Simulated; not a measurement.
# Phonon-limited resistivity of Cr (Im-3m), part 2 of 3

The plan: relax Cr (Im-3m), check its phonons, and, if the lattice is stable, compute its Eliashberg function and ρ(T).

DFT PBE, scalar-relativistic, plane waves, PAW.

So far. Step 2 (Rough relaxation): The largest force is now zero by symmetry and the largest stress component 0.059 GPa. Step 3 (Relaxation): The largest force is now zero by symmetry and the largest stress component 0.0035 GPa, small enough for phonons. The relaxed cell has a = 2.848 Å (conventional setting).

**4. Lattice stability: q 2×2×2, k 8×8×8**

Before any scattering is computed, the phonons show whether the structure is a minimum.

input.yaml reads:

```yaml
crystal:
  lattice:
    - [-1.4241331335, 1.4241331335, 1.4241331335]
    - [1.4241331335, -1.4241331335, 1.4241331335]
    - [1.4241331335, 1.4241331335, -1.4241331335]
  atoms:
    - { symbol: Cr, position: [0.0, 0.0, 0.0] }
kpoints:
  mp_grid: { grid: [8, 8, 8] }
hamiltonian:
  xc: pbe
scf:
  occupations: { method: methfessel_paxton, width: 0.2 }
output:
  eigenvalues: true
phonons:
  method: dfpt
  qmesh: [2, 2, 2]
  temperatures: { t_max: 1000, t_step: 50 }
  qpath:
    path:
      - [[0.0, 0.0, 0.0], [0.5, -0.5, 0.5], [0.0, 0.0, 0.5], [0.0, 0.0, 0.0], [0.25, 0.25, 0.25], [0.5, -0.5, 0.5]]
      - [[0.25, 0.25, 0.25], [0.0, 0.0, 0.5]]
    npoints: 10
```

Started as:

```console
> dft run input.yaml --threads 4 --pin off --max-ram 10240MiB --backend cpu --events-out ev --progress --plain --runs-dir out
```

Numbers of over 12 decimals in the logs are rounded to 6 here.

Log:

```text
[...]
Crystal: 1 atoms, lattice volume = 11.553 Å³
Basis set: ecut = 420 eV, 225 PW (Γ), exchange–correlation on 36×36×36 points (8 copies of the dense FFT grid, shifted against one another)
Bands: 11, of which v1, the nominal top of the filled ones, is band 7 counted from 1 (6 counted from 0)
Symmetry: 48 space group operations
k-points: 29 of 512
[...]
SCF iter   1: F=—  HF=-3377.732249 eV  |F-HF|=—  |Δ(HF+E_count)|=         —  Δρ=3.34e-3  dr2=8.07e-4  ethr=1.77e-3  ⟨swp⟩=3.9  Hψ=1506  notcnv=0
[...]
SCF iter   7: F=-3377.732537 eV  HF=-3377.732537 eV  |F-HF|=9.09e-13  |Δ(HF+E_count)|=  4.55e-11  S|Δr|=    0.00e0  Δρ=2.86e-8  dr2=9.98e-15  ethr=1.00e-12  ⟨swp⟩=5.1  Hψ=1167  notcnv=0
SCF 1 converged in 7 iterations: F = -3377.732537 eV  dr2 = 9.98e-15
[...]
NSCF: frozen V_eff on 29 k-points
[...]
DFPT response loops at q = (0, 0, 0) (fractional): preconditioner auto → Kerker (q_TF=auto, 2.817 Å⁻¹) (partly filled bands, converged f_vac=0.000); β = 1.00, the filter's whole step (`scf.mixing.beta` (0.50) is not read by the response loops under this deck's `scf.mixing.preconditioner`; to damp them name `kerker` or `kerker_dos`, under which they read `scf.mixing.beta`, and type it under 1.00, their step now; both keys bind the ground state too); Broyden in place of MSR1
[...]
SCF converged after 7 iterations
Stability not checked: this state was not tested for a lower state beside it, because cold or Methfessel-Paxton smearing, or corrected tetrahedra, fill the levels in a way that the test cannot read (fill_not_monotonic; see scf.lower_state_search)
Free energy (F): -3377.732537 eV
[...]
Internal energy: -3377.738838 eV  (E = F + TS)
E sigma→0 (E₀):  -3377.734112 eV
Entropy (-TS):   0.006301 eV (6.301 meV/atom)
Fermi energy:    19.215582 eV
Step filling:    the computed levels leave a gap of 0.3543 eV = 1.8 smearing widths at the electron count; against every level under it full and every level over it empty, smearing changes F+E_penalty+E_count by +2.705 meV and its σ→0 estimate by +1.130 meV
[...]
--- Band table (eV; the first three rows and the last of 29) ---
  k-point 0: bands = [... 3 lower, -23.2695, 11.5396, 18.5030, 18.5030, 18.5030, 20.5678, 20.5678, 41.7214]
  k-point 1: bands = [... 3 lower, -23.2704, 12.2070, 18.2508, 18.4364, 18.9609, 20.3308, 20.5898, 40.0801]
  k-point 2: bands = [... 3 lower, -23.2725, 13.8436, 17.6808, 18.1879, 20.1710, 20.2379, 20.6803, 36.1523]
  k-point 28: bands = [... 3 lower, -23.9017, 15.0935, 15.0935, 21.8729, 21.8729, 21.8729, 30.0041, 30.0041]
--- Phonons (Γ-DFPT): 1 representative perturbation + reference (Σ response iterations 3) ---
  ASR residual: 7.116e-6 → 0.000e0 eV/Å²; symmetrization residual: 9.508e-13 eV/Å²
  ASR residual per site (eV/Å²): 7.12e-6
  Γ frequencies (cm⁻¹): 0.00 0.00 0.00
--- Phonons (arbitrary-q DFPT): 3 irreducible q on the 2×2×2 mesh ---
  q = [0.0000, 0.0000, 0.0000] (star 1, of the zone-centre solve; hermiticity 6.92e-8, symmetrization 1.16e-7): -0.00 -0.00 0.00
  q = [0.0000, 0.0000, -0.5000] (star 6, 2 solved perturbations in 245 linear systems a pass and spin channel, the states on 150 of 512 k-point pairs; hermiticity 1.58e-14, symmetrization 1.03e-13): 165.22 287.02 356.24
  q = [-0.5000, -0.5000, -0.5000] (star 1, 1 solved perturbation on 59 of 512 k-point pairs; hermiticity 8.62e-14, symmetrization 4.67e-13): 258.43 258.43 258.43
  sum rule: each row above includes the acoustic sum rule's correction from the zone centre's row sums; it moved no ω² by more than (0.19 cm⁻¹)²
  mesh force constants: q→R imaginary residual 0.00e0; ASR residual 7.116e-6 → 0.000e0 eV/Å²; symmetrization residual 8.882e-15 eV/Å²
  interpolated dispersion: 62 rows × 3 modes
  density of states and harmonic sums: on the 30×30×30 q-mesh, interpolated from the force constants of a 2×2×2 supercell (no non-analytic term)
  largest difference from the sums on the solved wave vectors: F 4.85e-2 eV, S 8.08e-5 and C_V 3.23e-5 eV/K
  zero-point energy: 0.046774 eV/cell   skipped modes (ω ≤ 0): 3   left out of the sums: 3.70e-5 of the cell's modes: C_V's classical limit lies that fraction below 3 k_B per atom; for a crystal, a wire or a layer, F and S can be off by more, and a phonons.interpolated_qmesh denser along its periods is the remedy for the sampling
```

The job ended after 1.7 s (4 threads of Arm Neoverse V2, shared host; peak memory 0.37 GiB; 5.1 s of CPU time).

Numbers from this step:

```
zero point energy                                                              : 0.04677 eV/cell
share of imaginary modes in the plain interpolation between solved wavevectors : 0
highest frequency, solved or plainly interpolated                              : 356.2 cm⁻¹
Debye temperature (second moment)                                              : 483 K
```

Solved on the 2×2×2 mesh alone; all other wavevectors are interpolated. Phonon branches along the path, in cm⁻¹:

```tsv
point	branch 1	branch 2	branch 3
Γ	0	0	0
halfway	174	174	328
H	258	258	258
halfway	217	273	311
N	165	287	356
halfway	117	203	252
Γ	0	0	0
halfway	219	219	267
P	319	319	319
halfway	252	295	295
H	258	258	258
jump to P	319	319	319
halfway	254	296	345
N	165	287	356
```

The phonon branches as a text plot (rows in cm⁻¹):

```
    349 |                  ****                               ***
    334 |     ***              *                            **
    319 |        *        *     *            *******       *
    304 |    *           *                  *  * *  *       **
    289 |         *     *  ****               *   *  **     * ***
    275 |          *  *****    *           * *     *   *     *
    260 |          *****        *                   *   ***
    245 |   *     *   **         *          *        ***
    230 |        *      *                 *                   *
    215 |                *        *        *
    200 |       *         *      *
    186 |  *                             **                    *
    171 |     **           ***    *                             *
    156 |                     **   *
    141 |    *                  *        *
    126 |                          *    *
    111 |   *                    *  *
     96 | *                       *     *
     82 |                          **
     67 |  *                           *
     52 |                           ** *
     37 | *
     22 |                            *
      7 |*                            *
         Γ           H       N        Γ         P        H|P    N
```

Lowest modes at the softest wavevector of the mesh. Modes at q = (0.000, 0.500, 0.500):

```tsv
mode	frequency (cm⁻¹)
1	165.2
2	287.0
3	356.2
```

Displacements in mode 1 (165.2 cm⁻¹), the largest set to 1, in the home cell:
```
Cr1 1.00 0.00 0.00
```

Displacements in mode 3 (356.2 cm⁻¹), the largest set to 1, in the home cell:
```
Cr1  0.00 -1.00  1.00
```

Among the solved wavevectors the lowest mode, translations apart, is 165 cm⁻¹, so these are real on this k mesh.

**5. Coupling and resistivity: q 2×2×2, k 8×8×8, scattering 12×12×12**

The cheapest meshes give a first estimate and the cost of a run.

Edit input.yaml of step 4 so:

```diff
@@ -24 +24,6 @@
     npoints: 10
+  electrical_resistivity:
+    mesh: [12, 12, 12]
+    temperatures: [20.0, 50.0, 80.0, 100.0, 150.0, 200.0, 273.0, 300.0, 400.0, 500.0, 600.0, 800.0]
+  superconductivity: { mesh: [12, 12, 12], eliashberg_equations: false }
+  electron_occupations: "off"
```

Log:

```text
[...]
Crystal: 1 atoms, lattice volume = 11.553 Å³
Basis set: ecut = 420 eV, 225 PW (Γ), exchange–correlation on 36×36×36 points (8 copies of the dense FFT grid, shifted against one another)
Bands: 11, of which v1, the nominal top of the filled ones, is band 7 counted from 1 (6 counted from 0)
Symmetry: 48 space group operations
k-points: 29 of 512
[...]
SCF iter   1: F=—  HF=-3377.732249 eV  |F-HF|=—  |Δ(HF+E_count)|=         —  Δρ=3.34e-3  dr2=8.07e-4  ethr=1.77e-3  ⟨swp⟩=3.9  Hψ=1506  notcnv=0
[...]
SCF iter   7: F=-3377.732537 eV  HF=-3377.732537 eV  |F-HF|=9.09e-13  |Δ(HF+E_count)|=  4.55e-11  S|Δr|=    0.00e0  Δρ=2.86e-8  dr2=9.98e-15  ethr=1.00e-12  ⟨swp⟩=5.1  Hψ=1167  notcnv=0
SCF 1 converged in 7 iterations: F = -3377.732537 eV  dr2 = 9.98e-15
[...]
SCF iter   1: F=—  HF=-3377.732249 eV  |F-HF|=—  |Δ(HF+E_count)|=         —  Δρ=3.34e-3  dr2=8.07e-4  ethr=1.77e-3  ⟨swp⟩=3.9  Hψ=1506  notcnv=0
[...]
SCF iter   7: F=-3377.732537 eV  HF=-3377.732537 eV  |F-HF|=4.55e-13  |Δ(HF+E_count)|=  4.55e-11  S|Δr|=    0.00e0  Δρ=2.85e-8  dr2=1.13e-14  ethr=1.00e-12  ⟨swp⟩=2.6  Hψ=655  notcnv=0
SCF 2 converged in 7 iterations: F = -3377.732537 eV  dr2 = 1.13e-14
[...]
SCF converged after 7 iterations
[...]
Free energy (F): -3377.732537 eV
[...]
Internal energy: -3377.738838 eV  (E = F + TS)
E sigma→0 (E₀):  -3377.734112 eV
Entropy (-TS):   0.006301 eV (6.301 meV/atom)
Fermi energy:    19.215582 eV
[...]
--- Band table (eV; the first three rows and the last of 29) ---
  k-point 0: bands = [... 3 lower, -23.2695, 11.5396, 18.5030, 18.5030, 18.5030, 20.5678, 20.5678, 41.7214]
  k-point 1: bands = [... 3 lower, -23.2704, 12.2070, 18.2508, 18.4364, 18.9609, 20.3308, 20.5898, 40.0801]
  k-point 2: bands = [... 3 lower, -23.2725, 13.8436, 17.6808, 18.1879, 20.1710, 20.2379, 20.6803, 36.1523]
  k-point 28: bands = [... 3 lower, -23.9017, 15.0935, 15.0935, 21.8729, 21.8729, 21.8729, 30.0041, 30.0041]
[...]
ASR residual: 5.577e-6 → 0.000e0 eV/Å²; symmetrization residual: 9.508e-13 eV/Å²
  ASR residual per site (eV/Å²): 5.58e-6
  Γ frequencies (cm⁻¹): 0.00 0.00 0.00
--- Phonons (arbitrary-q DFPT): 3 irreducible q on the 2×2×2 mesh ---
[...]
interpolated dispersion: 62 rows × 3 modes
[...]
--- Electrical resistivity: potentials and phonons of a 2×2×2 supercell ---
  scattering by harmonic phonons alone, with no dipole-dipole term; scattering by other electrons, impurities, surfaces and spin disorder is left out, and so is spin–orbit coupling
  the resistivity is that of a variational response, whose dependence on the energy is improved iteratively
  at the Fermi level of each mesh (of a tensor a third of its trace):
           mesh   spin    states/(eV spin)  plasma energy (eV)         λ      λ_tr    ħω_log (meV)
       12×12×12                     0.3329              6.7370    0.3918    0.3700          27.583
          6×6×6                     0.3104              5.4432    0.3703    0.3529          27.723
          3×3×3                     0.3381              6.3596    0.3626    0.4458          26.613
  resistivity on the deck's mesh, µΩ·cm:
     T (K)       trace/3  mesh converged            xx            yy            zz    lowest order   relaxation time
     20.00     4.5090e-4             yes     4.5090e-4     4.5090e-4     4.5090e-4       2.9476e-3         7.0792e-4
     50.00     8.2725e-2              no     8.2725e-2     8.2725e-2     8.2725e-2       1.4292e-1         9.4545e-2
     80.00     5.5043e-1              no     5.5043e-1     5.5043e-1     5.5043e-1       7.5496e-1         5.9898e-1
    100.00      1.0984e0              no      1.0984e0      1.0984e0      1.0984e0        1.3793e0          1.1800e0
    150.00      2.8737e0              no      2.8737e0      2.8737e0      2.8737e0        3.2166e0          3.0424e0
    200.00      4.7620e0              no      4.7620e0      4.7620e0      4.7620e0        5.1099e0          5.0145e0
    273.00      7.4046e0              no      7.4046e0      7.4046e0      7.4046e0        7.7891e0          7.7718e0
    300.00      8.3457e0              no      8.3457e0      8.3457e0      8.3457e0        8.7553e0          8.7536e0
    400.00      1.1721e1              no      1.1721e1      1.1721e1      1.1721e1        1.2263e1          1.2274e1
    500.00      1.4995e1              no      1.4995e1      1.4995e1      1.4995e1        1.5715e1          1.5685e1
    600.00      1.8214e1              no      1.8214e1      1.8214e1      1.8214e1        1.9156e1          1.9033e1
    800.00      2.4543e1              no      2.4543e1      2.4543e1      2.4543e1        2.6067e1          2.5596e1
  mean free path at 20 K (of a tensor a third of its trace): 518645 nm by what each carries, 140292 by the Fermi surface alone
  Hall coefficient in a weak field at 20 K (a third of the trace): 2.731e-10 m³/C (as a tensor it moves by 7.6 % between the two finest meshes); by each state's relaxation time: (none: it, or that of a finer mesh, parts from a neighbouring mesh's by over half of the finer one's); by a constant relaxation time: 1.098e-10 m³/C
[...]
the resistivity times a path that all electrons share, by the Fermi surface of the deck's mesh alone (a third of the trace): 6.326e-16 Ω·m²
  not converged in the mesh (λ; λ_tr; the resistivity at 50 K by 44.90 %; the resistivity at 80 K by 45.30 %; the resistivity at 100 K by 45.44 %; the resistivity at 150 K by 46.13 %; the resistivity at 200 K by 46.79 %; the resistivity at 273 K by 47.50 %; the resistivity at 300 K by 47.71 %; the resistivity at 400 K by 48.27 %; the resistivity at 500 K by 48.57 %; the resistivity at 600 K by 48.69 %; the resistivit [...]
  vibrations of 8 cells: unjudged by the run; compare a larger repeat
  the changes of the potential over all sites missed a rigid shift's by 0.00 % (the site terms' by 0.01 %)
  between the force constants' wavevectors the phonons are obtained by Fourier interpolation alone: phonons.electron_occupations is off
--- Superconductivity: potentials and phonons of a 2×2×2 supercell ---
  pairing by harmonic phonons, in the closed forms alone; spin fluctuations are left out, and so is spin–orbit coupling
           mesh         λ    ħω_log (meV)  μ* declared at (meV)
       12×12×12    0.3918          27.583               29.769
          6×6×6    0.3703          27.723               29.608
          3×3×3    0.3626          26.613               29.107
  λ by the species' shares of the modes' patterns: Cr 0.3918
  transition temperature on the deck's mesh (K), isotropic and anisotropic, restricted to the Fermi surface (FSR) and over the full bandwidth (FBW), and the last with the density of states resolved in a narrower window:
        μ*   McMillan   Allen–Dynes      iso. FSR      iso. FBW    aniso. FSR    aniso. FBW  narrow window
      0.08      1.889         1.918             -             -             -             -              -
      0.10      1.192         1.209             -             -             -             -              -
      0.12      0.685         0.694             -             -             -             -              -
      0.13      0.496         0.503             -             -             -             -              -
      0.14      0.347         0.351             -             -             -             -              -
      0.16      0.147         0.149             -             -             -             -              -
      0.20      0.011         0.011             -             -             -             -              -
  not judged without the Eliashberg equations: between neighbouring meshes, the two finest first, λ moves by 5.50 % and 2.09 %
  vibrations of 8 cells: unjudged by the run; compare a larger repeat
[...]
```

The job ended after 20 s (4 threads; peak memory 0.51 GiB).

This step gave:

| Item | Value |
| --- | --- |
| resistivity at 300 K | 8.346 μΩ cm |
| coupling constant λ | 0.3918 |
| density of states at the Fermi level | 0.3329 states/eV a spin and cell |
| log mean phonon energy ħω_log | 27.58 meV |
| transport coupling constant λ_tr | 0.37, 0.37, 0.37 (xx, yy, zz) |
| Drude plasma energy | 6.737, 6.737, 6.737 eV (xx, yy, zz) |
| resistivity times mean free path | 6.326, 6.326, 6.326 × 10⁻¹⁶ Ω m² (xx, yy, zz) |
| second-moment phonon energy ħω₂ | 29.77 meV |
| coupling λ by branch | 0.195, 0.109, 0.0887 (branches by rank of frequency) |

Resistivity, by row:

```tsv
T (K)	ρ_xx (μΩ cm)	ρ_yy	ρ_zz	ρ by Ziman's lowest order, mean	ρ by relaxation times, mean	within 2 % of the coarser mesh
20	4.51e-4	4.51e-4	4.51e-4	0.002948	7.08e-4	yes
50	0.08273	0.08273	0.08273	0.1429	0.09455	no
80	0.5504	0.5504	0.5504	0.755	0.599	no
100	1.098	1.098	1.098	1.379	1.18	no
150	2.874	2.874	2.874	3.217	3.042	no
200	4.762	4.762	4.762	5.11	5.014	no
273	7.405	7.405	7.405	7.789	7.772	no
300	8.346	8.346	8.346	8.755	8.754	no
400	11.72	11.72	11.72	12.26	12.27	no
500	14.99	14.99	14.99	15.71	15.68	no
600	18.21	18.21	18.21	19.16	19.03	no
800	24.54	24.54	24.54	26.07	25.6	no
```

By its own test the run is not converged in the mesh. λ = 0.392 and 8.35 μΩ cm at 300 K. The run's own test puts 48 % between its two finest meshes on the component of the resistivity at 300 K that moves most, so it is not converged.

**6. Coupling and resistivity: q 3×3×3, k 12×12×12, scattering 16×16×16**

The next rung changes the q mesh, which sets the reach of the force constants and couplings; the k mesh of the density and its response; the scattering mesh, which samples the Fermi surface; the phonon self-energy between the q points, now taken in.

input.yaml, the sections that differ from step 5:

```yaml
kpoints:
  mp_grid: { grid: [12, 12, 12] }
phonons:
  method: dfpt
  qmesh: [3, 3, 3]
  temperatures: { t_max: 1000, t_step: 50 }
  qpath:
    path:
      - [[0.0, 0.0, 0.0], [0.5, -0.5, 0.5], [0.0, 0.0, 0.5], [0.0, 0.0, 0.0], [0.25, 0.25, 0.25], [0.5, -0.5, 0.5]]
      - [[0.25, 0.25, 0.25], [0.0, 0.0, 0.5]]
    npoints: 10
  electrical_resistivity:
    mesh: [16, 16, 16]
    temperatures: [20.0, 50.0, 80.0, 100.0, 150.0, 200.0, 273.0, 300.0, 400.0, 500.0, 600.0, 800.0]
  superconductivity: { mesh: [16, 16, 16] }
# crystal, hamiltonian, scf, output: as in step 5
```

Log:

```text
[...]
Crystal: 1 atoms, lattice volume = 11.553 Å³
Basis set: ecut = 420 eV, 225 PW (Γ), exchange–correlation on 36×36×36 points (8 copies of the dense FFT grid, shifted against one another)
Bands: 11, of which v1, the nominal top of the filled ones, is band 7 counted from 1 (6 counted from 0)
Symmetry: 48 space group operations
k-points: 72 of 1728
[...]
gaps at the Fermi level over the full bandwidth under μ* = 0.1, 0.267 K: 0.085 to 0.224 meV
[...]
converged in the mesh: between neighbouring meshes, the two finest first, λ moves by 0.01 % and 26.86 % and the anisotropic transition temperature over the full bandwidth at μ* = 0.13 by 3.07 % and 415.33 %; converged means that the two finest part by at most 2.00 % and 5.00 %
  vibrations of 27 cells: unjudged by the run; compare a larger repeat
[...]
[key lines of the parts left out:]
SCF converged after 7 iterations
Free energy (F): -3377.738860 eV
Fermi energy:    19.424003 eV
```

It took 58 s on 4 threads; peak memory 1.6 GiB; 3.5 min of CPU time.

This step gave:

```yaml
zero_point_energy: 0.04776 eV/cell
highest_frequency_solved_or_plainly_interpolated: 367.4 cm⁻¹
debye_temperature_second_moment: 492 K
resistivity_at_300_k: 7.779 μΩ cm
coupling_constant_lambda: 0.3794
density_of_states_at_the_fermi_level: 0.3372 states/eV a spin and cell
log_mean_phonon_energy_omega_log: 29.11 meV
transport_coupling_constant_lambda_tr: 0.3675, 0.3675, 0.3675 (xx, yy, zz)
drude_plasma_energy: 6.922, 6.922, 6.922 eV (xx, yy, zz)
resistivity_times_mean_free_path: 6.077, 6.077, 6.077 × 10⁻¹⁶ Ω m² (xx, yy, zz)
second_moment_phonon_energy_omega: 30.79 meV
coupling_lambda_by_branch: 0.178, 0.106, 0.0952 (branches by rank of frequency)
```

By its own test the run is not converged in the mesh. λ = 0.379 and 7.78 μΩ cm at 300 K, against 0.392 and 8.35 in the run with q 2×2×2, k 8×8×8, scattering 12×12×12 (-3.2 % and -6.8 %). The run's own test puts 12 % between its two finest meshes on the component of the resistivity at 300 K that moves most, more than that change.

[end of part 2 of 3]

[Logs are printed without paths, hosts, clocks, repeated set-up lines and the standing remarks that a program may print on its own settings, such as how far it seeks lower states.]

[Hosts, paths, dates, database ids (printed as entryN), source tags and the programs' standing remarks are cut or masked in the printed files.]
